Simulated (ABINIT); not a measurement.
Computed results, one entry a study.

## Rb3SCl (Pm-3m): modes at Γ and the response to a field

Symmetry: Pm-3m, No. 221, cubic system. Conventional cell: a = 6.073 Å, b = 6.073 Å, c = 6.073 Å, α = 90.00°, β = 90.00°, γ = 90.00°. Cl has 12 Rb at 4.29 Å nearest. S has 6 Rb at 3.04 Å nearest. Nearest to Rb lie 2 S at 3.04 Å. Farther neighbours and most contacts between anions are not listed.

* method: DFT LDA, scalar-relativistic, plane waves, PseudoDojo norm-conserving pseudopotentials
* program: ABINIT 10.8.3
* settings of one run: cutoff 24 Ha, 4×4×4 k-mesh, nonlocal form spherical harmonics, fixed occupations, q point (0, 0, 0), field response on, tolvrs 1.00e-10
* notes: The structure was built from a prototype and need not be the compound’s stable phase. The field response is not converged in its k mesh. ε∞, the Born charges and what follows from them are probably not converged in the k mesh. These are harmonic frequencies at zero temperature: anharmonic shifts and linewidths and thermal expansion are left out.
* space group after relaxation: Pm-3m
* volume per atom: 44.8 Å³
* highest optical zone-centre mode (no LO-TO term): 209.3 cm⁻¹
* lowest optical zone-centre mode: -70.6 cm⁻¹
* highest mode moved by the LO-TO term (probably not converged in the k mesh): 237.6 cm⁻¹
* mean high-frequency dielectric constant (probably not converged in the k mesh): 2.9
* largest Born charge in size (third of the trace) (probably not converged in the k mesh): 2.14 e
* imaginary optical modes at the zone centre (no q mesh in this session): yes

At the LDA level the optical modes of Rb3SCl (Pm-3m) at the zone centre (no LO-TO term) run from 71i to 209 cm⁻¹, so the structure is a saddle point, with 6 modes beyond 10i cm⁻¹ there. Along the directions run, the highest mode that the macroscopic field moves lies at 238 cm⁻¹.

Wall times in the study that this comes from, which may hold more runs than are used here (ABINIT, LDA, Rb3SCl, 5 atoms, k-mesh 4×4×4), on shared hosts:

| run | cutoff | hardware | runs | wall time |
| --- | --- | --- | --- | --- |
| single point | 24 Ha | 4 MPI ranks of Intel Xeon at 2.50GHz (Skylake/Cascade Lake) | 2 | 2.1 to 2.5 min each |
| relax cell and atoms | 25 Ha | 4 MPI ranks of Intel Xeon at 2.50GHz (Skylake/Cascade Lake) | 2 | 2.6 to 14 min each |
| relax cell and atoms | 31 Ha | 4 MPI ranks of Intel Xeon at 2.50GHz (Skylake/Cascade Lake) | 1 | 6.3 min |
| non-self-consistent bands | 24 Ha | 4 MPI ranks of Intel Xeon at 2.50GHz (Skylake/Cascade Lake) | 1 | 51 s |
| zone-centre linear response | 24 Ha | 4 MPI ranks of Intel Xeon at 2.50GHz (Skylake/Cascade Lake) | 1 | 27 min |
| zone-centre analysis | 24 Ha | 1 thread of Intel Xeon at 2.50GHz (Skylake/Cascade Lake) | 1 | 0.79 s |

Each time is that of one step. Some steps read the files of earlier runs, which need not all be listed here.

[Hosts, paths, dates, database ids (printed as entryN), source tags and the programs' standing remarks are cut or masked in the printed files.]
